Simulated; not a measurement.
# Stack of 1T-SnSSe under alpha-Ga2Se3 ferroelectric layer, shifted by two thirds of the diagonal in a perpendicular field

What dipole does a perpendicular field induce in the stack of 1T-SnSSe under alpha-Ga2Se3 ferroelectric layer, shifted by two thirds of the diagonal? A positive field points along +c.

Method: plane-wave DFT, PBE-D3(BJ), built-in PAW (set soft_1); PAW set soft_1.

This is a report of a sequence of runs, with most program output left out.

### 1. The structure

The cell holds 8 atoms: 4 Se, 1 Sn, 1 S and 2 Ga. Its edges and angles: a = 3.812 Å, b = 3.812 Å, c = 54.368 Å, α = 90.0°, β = 90.0°, γ = 120.0°. Regions: layer 1: 1T-SnSSe, 3 atoms (1 Se, 1 Sn and 1 S); layer 2: alpha-Ga2Se3 ferroelectric layer, 5 atoms (3 Se and 2 Ga). Vacuum lies along c.

### 2. Relaxing the slab

The starting cell is a guess, so the in-plane lattice and the atoms are relaxed first, with the slab cut off from its images along the normal.

The input, input.yaml:

```yaml
crystal:
  lattice:
    - [3.8125, 0.0, 0.0]
    - [-1.90625, 3.3017218519, 0.0]
    - [0.0, 0.0, 54.3680194621]
  atoms:
    - { symbol: Se, position: [0.6666666667, 0.3333333333, 0.3926940913] }
    - { symbol: Sn, position: [0.0, 0.0, 0.413909575] }
    - { symbol: S, position: [0.3333333333, 0.6666666667, 0.4303609227] }
    - { symbol: Se, position: [0.6666666667, 0.3333333333, 0.4864600786] }
    - { symbol: Ga, position: [0.0, 0.0, 0.5092587026] }
    - { symbol: Se, position: [0.0, 0.0, 0.553770164] }
    - { symbol: Ga, position: [0.3333333333, 0.6666666667, 0.5843144513] }
    - { symbol: Se, position: [0.6666666667, 0.3333333333, 0.6073059087] }
  periodic: [true, true, false]
kpoints:
  mp_grid: { grid: [12, 12, 1] }
hamiltonian:
  xc: pbe
  dispersion: d3bj
  pseudopotentials: { kind: paw, paw: { folder: soft_1 } }
scf:
  occupations: { method: fermi_dirac, width: 0.05 }
  convergence: { dr2_threshold: 1.0e-09 }
relax:
  f_tol: 0.004
  max_steps: 90
  cell: {}
output:
  write_potential: true
  write_density: true
  volumetric_format: npy
```

Started as:

```bash
$ dft run input.yaml --threads 4 --pin off --max-ram 6144MiB --backend cpu --events-out ev --progress --plain --runs-dir out
```

Run time: 5.7 min. Hardware: 4 threads of Intel Xeon Platinum 8259CL at 2.50GHz (Skylake/Cascade Lake), shared host; peak memory 1.9 GiB.

Step by step:

```tsv
step	energy less that of the first step (eV)	largest force component (eV/Å)	volume (Å³)
1	0.0000	4.8018	684.37
2	-1.5377	3.1629	691.52
3	-2.3158	1.2599	687.46
4	-2.5076	0.1983	670.94
5	-2.5108	0.0907	672.67
6	-2.4540	0.8041	671.59
7	-2.5139	0.0386	670.31
8	-2.5153	0.0303	669.97
9	-2.5155	0.0059	670.31
10	-2.5155	0.0016	670.40
11*	-2.5149	0.0015	670.40
```

Relaxation steps marked * repeat the geometry before them on a plane-wave basis chosen anew for their cell, so energy and pressure can jump there. Relaxation step 6 was tried and not accepted.

Forces are held to the 6 operations that the run works with; a distortion that breaks them can't arise in this run.

```tsv
cell as run	before	after	change
a (Å)	3.812	3.773	-1.0 %
b (Å)	3.812	3.773	-1.0 %
```

The atoms that moved most (Å, along periodic axes as changes of fractional coordinates times the final cell, across vacuum about the mean position):

```tsv
atom	dx	dy	dz	length
Se1	0.000	0.000	-0.645	0.645
S3	0.000	0.000	0.373	0.373
Se4	0.000	0.000	0.232	0.232
Sn2	0.000	0.000	-0.191	0.191
Ga5	0.000	0.000	0.141	0.141
Se6	0.000	0.000	0.071	0.071
Se8	0.000	0.000	0.018	0.018
```

Numbers from this step:

```yaml
energy_at_zero_smearing: -36374.5782 eV
```

The lattice constant a goes from 3.812 to 3.773 Å.

### 3. Atoms held, field 0

A sawtooth potential applies the field, turning back in the middle of the vacuum. With the dipole correction the typed value is the field outside the slab. The induced dipole is small, so the SCF threshold is tight.

The cell differs from the one that the last finished run ended in (c 54.368 → 30.332 Å).

The input, input.yaml:

```yaml
crystal:
  lattice:
    - [3.7733826626, 0.0, 0.0]
    - [-1.8866913313, 3.267845244, 0.0]
    - [0.0, 0.0, 30.3319171884]
  atoms:
    - { symbol: Se, position: [0.6666666667, 0.3333333333, 0.2967171493] }
    - { symbol: Sn, position: [0.0, 0.0, 0.3497362888] }
    - { symbol: S, position: [0.3333333333, 0.6666666667, 0.3978198751] }
    - { symbol: Se, position: [0.6666666667, 0.3333333333, 0.493707458] }
    - { symbol: Ga, position: [0.0, 0.0, 0.5315757702] }
    - { symbol: Se, position: [0.0, 0.0, 0.6090404394] }
    - { symbol: Ga, position: [0.3333333333, 0.6666666667, 0.6615023408] }
    - { symbol: Se, position: [0.6666666667, 0.3333333333, 0.7032828507] }
kpoints:
  mp_grid: { grid: [12, 12, 1] }
  band_path:
    path: [[0, 0, 0], [0.5, 0, 0], [0.33333333, 0.33333333, 0], [0, 0, 0]]
    npoints: 16
hamiltonian:
  xc: pbe
  dispersion: d3bj
  pseudopotentials: { kind: paw, paw: { folder: soft_1 } }
scf:
  occupations: { method: fermi_dirac, width: 0.02585 }
  convergence: { dr2_threshold: 1.0e-10 }
efield:
  axis: 3
  dipole_correction: true
  ramp_position: 0.97
  ramp_width: 0.06
  amplitude: 0
output:
  dos: { projected: true, e_range: [-6, 5] }
  write_potential: true
  write_density: true
  volumetric_format: npy
  elf: true
```

Elapsed: 40 s, on 4 threads; peak memory 1.4 GiB.

Numbers from this step:

| Item | Value |
| --- | --- |
| energy at zero smearing | -36374.5795 eV |
| work function, upper face | 5.948 eV |
| work function, lower face | 5.069 eV |
| dipole along the normal | -0.05991 e·Å |
| step between the vacuum levels | 0.8792 eV |

Running mean over a fixed 2.7 Å (it still follows the layers) of the planar mean; the ramp of the sawtooth is left out. The electron's electrostatic potential energy less the Fermi level by z:

z (Å), electron's electrostatic potential energy less the Fermi level (eV) and a bar from the least value:
```
        4       5.07 ############################
        5       5.07 ############################
        6       5.03 ############################
        7       4.33 ##########################
        8       1.80 ####################
        9      -1.95 ##########
       10      -4.73 ###
       11      -5.94 
       12      -3.44 ######
       13      -0.09 ###############
       14       0.65 #################
       15      -1.23 ############
       16      -1.24 ############
       17       0.33 ################
       18      -0.22 ##############
       19      -0.47 ##############
       20      -1.21 ############
       21      -0.50 ##############
       22       1.31 ##################
       23       4.40 ##########################
       24       5.84 ##############################
       25       5.94 ##############################
       26       5.95 ##############################
       27       5.95 ##############################
```

The density of states has structure finer than the step of the table below, so its rows give means over 0.2 eV, whole bins alone (the curve runs from -6 to 1.99 eV). Peaks (eV: height): -3.79: 8.04, -2.61: 10.0, -2.06: 8.92, -1.81: 12.5, -1.67: 9.06, -1.15: 13.0, -0.65: 9.68.

Density of states against energy, zero at the Fermi level; means over each step:

```tsv
energy (eV)	density of states (states/eV a cell)
-5.8	0.843
-5.6	0.644
-5.4	1.67
-5.2	2.39
-5.0	2.97
-4.8	1.70
-4.6	1.90
-4.4	3.39
-4.2	6.66
-4.0	4.65
-3.8	5.09
-3.6	5.39
-3.4	5.94
-3.2	4.31
-3.0	4.33
-2.8	5.46
-2.6	5.42
-2.4	5.66
-2.2	5.92
-2.0	6.57
-1.8	7.63
-1.6	7.61
-1.4	6.05
-1.2	6.77
-1.0	3.37
-0.8	2.08
-0.6	4.62
-0.4	3.40
-0.2	2.05
0.0	0.635
0.2	0.757
0.4	0.929
0.6	1.10
0.8	1.85
1.0	2.46
1.2	2.28
1.4	1.12
1.6	1.37
1.8	2.50
```

Projected DOS per atom over height of the atomic layer and energy from the Fermi level. Layers: Se Sn S Se Ga Se Ga Se from below.

Ten even steps from '_' (0.00 states/eV) to '@' (2.21 states/eV), each cell a mean:
```
______::--..--::
____________....
--==--__________
::::::__________
......__________
__________..__..
__________**__++
__________**__##
==__....__==..@@
@@__**::__--..==
@@__%%--__--..--
==__==++..==::==
::..--**..--..--
::..--##::::..::
--::++--..::....
--::++==::--..::
::..--==::--....
::..----..--::..
....::..________
::----__________
__....__________
____________..__
```
Columns: height of the atomic layer (Å) from 9 to 21.3 (not evenly spaced); rows upwards: energy from the Fermi level (eV) from -5.96 to 1.96.

The electronic bands at the labelled points (eV, zero at the Fermi level):

```tsv
point	band 52	band 53	band 54	band 55	band 56	band 57	band 58	band 59
Γ	-0.36	-0.36	-0.22	-0.22	0.61	1.47	2.10	2.27
halfway	-1.47	-1.19	-1.13	-0.10	0.93	1.90	2.53	3.29
M	-1.83	-1.43	-1.13	-0.34	-0.02	1.18	1.65	2.73
halfway	-1.94	-1.74	-1.49	-0.66	0.71	1.81	2.27	3.60
K	-2.10	-2.01	-1.71	-0.61	0.93	1.94	2.53	3.98
halfway	-1.53	-1.28	-0.95	-0.72	1.25	2.25	2.94	3.88
Γ	-0.36	-0.36	-0.22	-0.22	0.61	1.47	2.10	2.27
```

ELF in the ca plane at fractional y = 1.000, with atoms of Sn and Ga and Se within 0.2 Å of it. It is the smooth field of the valence electrons, not physical close to the nuclei.

Ten even steps from '0' (0.00) to '9' (0.81), each cell a mean:
```
00000000000000002220002221000001221002588436
00000000000001123332123332100012332223488899
00000000000123566643333565410135665333357999
00000000000246888763225788620157887531123565
00000000001368998863125789830268887531000111
00000000001357888863225788730268887531011233
00000000000135677753234677520146776432246788
00000000000012344433223443200023443323478999
00000000000000012331002221000001222112588768
00000000000000001220001220000001221001598314
```
Columns run along c (16.0 Å, from fractional 0.11 to 0.64 of the cell), rows up along a (3.8 Å). Atoms in or near the plane, at fractional coordinates: Sn at (0.35, 0.00), Ga at (0.53, 0.00), Se at (0.61, 0.00).

Valence density in the ca plane at fractional y = 1.000, with atoms of Sn and Ga and Se within 0.2 Å of it. It is the smooth field of the valence electrons, not physical close to the nuclei.

Ten steps, logarithmic in the rise over the least value, from '0' (0 e/Å³) to '9' (47 e/Å³), each cell a mean:
```
00000014664100000000013773112686210000000000
00000012342100000000001231111232100000000000
00000001111000000000001110000111100000000000
00001100000010000000110000000000000011100000
00001100000011000000111000000000000111110000
00001100000011000000110000000000000111100000
00000000000000000000011000000011000000000000
00000011221100000000001111001122100000000000
00000013553100000000012552112464210000000000
00000015665200000000014894113797210000000000
```
Columns run along c (16.0 Å, from fractional 0.25 to 0.78 of the cell), rows up along a (3.8 Å). Atoms in or near the plane, at fractional coordinates: Sn at (0.35, 0.00), Ga at (0.53, 0.00), Se at (0.61, 0.00).

Electrostatic potential energy in the ca plane at fractional y = 1.000, with atoms of Sn and Ga and Se within 0.2 Å of it. With pseudopotentials it is smooth inside the atoms' cores, unlike the true potential.

Ten even steps from '0' (-19 eV) to '9' (7 eV), each cell a mean:
```
99998610771168999998747998441595168899999999
99998740000478999998864664564111478889999999
99988775334678899998776556787656788888889999
99877777777777899987777778899888877777788999
99876678888777899987667888999998876666678999
99876778888777899987667888899998876676678999
99887776556778899988777667888777877777889999
99988762002578999998864444776323678888899999
99998720230268999998755996452252278899999999
99998611992068999998748998441797158999999999
```
Columns run along c (16.0 Å, from fractional 0.25 to 0.78 of the cell; values clipped at the 3rd and 97th percentile), rows up along a (3.8 Å). Atoms in or near the plane, at fractional coordinates: Sn at (0.35, 0.00), Ga at (0.53, 0.00), Se at (0.61, 0.00).

The work function of the upper face is 5.95 eV.

### 4. Single point, field 0.1 V/Å

input.yaml, as its differences from that of step 3:

```diff
@@ -29,7 +29,6 @@
   dipole_correction: true
-  ramp_position: 0.97
-  ramp_width: 0.06
-  amplitude: 0
+  ramp_position: 0.9637
+  ramp_width: 0.0725
+  amplitude: 0.1
 output:
-  dos: { projected: true, e_range: [-6, 5] }
   write_potential: true
@@ -37,2 +36 @@
   volumetric_format: npy
-  elf: true
```

The job ended after 38 s (4 threads; peak memory 1.2 GiB).

The dipole is 0.0373 e·Å, 0.0973 e·Å from its value without field.

### 5. Atoms held, field -0.1 V/Å

input.yaml, as its differences from that of step 4:

```diff
@@ -31,3 +31,3 @@
   ramp_width: 0.0725
-  amplitude: 0.1
+  amplitude: -0.1
 output:
```

The job ended after 41 s (4 threads; peak memory 1.3 GiB).

The dipole is -0.157 e·Å, -0.0973 e·Å from its value without field.

### 6. Response, atoms held

This step: plane-wave DFT, PBE-D3(BJ), built-in PAW (set soft_1); response to a field along the normal, atoms held; PAW set soft_1.

The dipoles give the slope, and the difference of two potentials shows where the field is screened.

Numbers from this step:

- equivalent conductor thickness p/(ε₀AE): 14.27 Å
- distance between the outer atoms: 12.33 Å

Dipole of the cell against applied field:

```tsv
applied field (V/Å)	dipole of the cell (e·Å)
-0.1000	-0.157
0.0000	-0.0599
0.1000	0.0373
```

Local field over the applied field, running mean. From the potentials at -0.1 and 0.1 V/Å; running mean over 2.8 Å. Table of local field over applied field by z:

```tsv
z (Å)	local field over applied field
5	0.995
6	0.960
7	0.788
8	0.472
9	0.171
10	0.0429
11	0.0266
12	0.0292
13	0.0324
14	0.0334
15	0.0213
16	0.00603
17	-0.00596
18	0.00316
19	0.0283
20	0.0390
21	0.113
22	0.364
23	0.694
24	0.923
25	0.989
26	0.999
```

Electrons, planar mean, per unit field. The induced electron density by z:

```tsv
z (Å)	induced electron density (e/Å³ per V/Å)
4.5	4.9e-6
5.0	1.6e-5
5.5	5.2e-5
6.0	1.6e-4
6.5	4.4e-4
7.0	0.00112
7.5	0.00243
8.0	0.00348
8.5	0.00205
9.0	0.00109
9.5	3.7e-4
10.0	-6.2e-4
10.5	-2.5e-4
11.0	3.9e-4
11.5	2.2e-4
12.0	6.0e-5
12.5	-1.8e-4
13.0	-3.8e-4
13.5	-5.7e-5
14.0	2.6e-4
14.5	2.4e-4
15.0	1.3e-4
15.5	-1.2e-5
16.0	-1.4e-4
16.5	6.7e-5
17.0	3.2e-4
17.5	1.5e-4
18.0	-9.7e-5
18.5	-4.0e-4
19.0	-7.6e-4
19.5	-1.5e-4
20.0	8.9e-4
20.5	6.2e-4
21.0	-0.00105
21.5	-0.00151
22.0	-0.00246
22.5	-0.00322
23.0	-0.00194
23.5	-8.5e-4
24.0	-3.2e-4
24.5	-1.1e-4
25.0	-3.7e-5
25.5	-1.1e-5
26.0	-3.4e-6
```

By hand: between -0.1 and 0.1 V/Å the dipole changes by 0.1945 e·Å, a slope of 0.9727 e·Å²/V. A perfect conductor of thickness t has p = ε₀AEt, so t = 180.95 × 0.9727 / 12.331 = 14.27 Å (e/ε₀ = 180.95 V·Å, A in Å²).

The induced dipole is that of a conductor 14.27 Å thick.

### 7. Summary of results

* gap without field: none
* work function, upper face: 5.95 eV
* step between the vacuum levels: 0.879 eV
* equivalent conductor thickness, atoms held: 14.3 Å

In words: The induced dipole equals that of a perfect conductor 14.27 Å thick, while the outer atoms lie 12.33 Å apart. The two faces differ: the vacuum level above lies 0.88 eV higher than the one below. There is no gap over 0.03 eV, with or without the field. Spin-orbit coupling is left out, which matters for the bands of elements this heavy.

[Logs are printed without paths, hosts, clocks, repeated set-up lines and the standing remarks that a program may print on its own settings, such as how far it seeks lower states.]

[Hosts, paths, dates, database ids (printed as entryN), source tags and the programs' standing remarks are cut or masked in the printed files.]

[Maps of the electrostatic potential energy from the program leave out the sawtooth potential of an applied field or a dipole correction, so their vacuum need not be flat; planar profiles and work functions include it.]

[The density of states shown here was stored with 400 of the rows of the run's finer table, so its peaks can read low, often by over a quarter, or be missed, and its means over a window can be off by a tenth or more.]
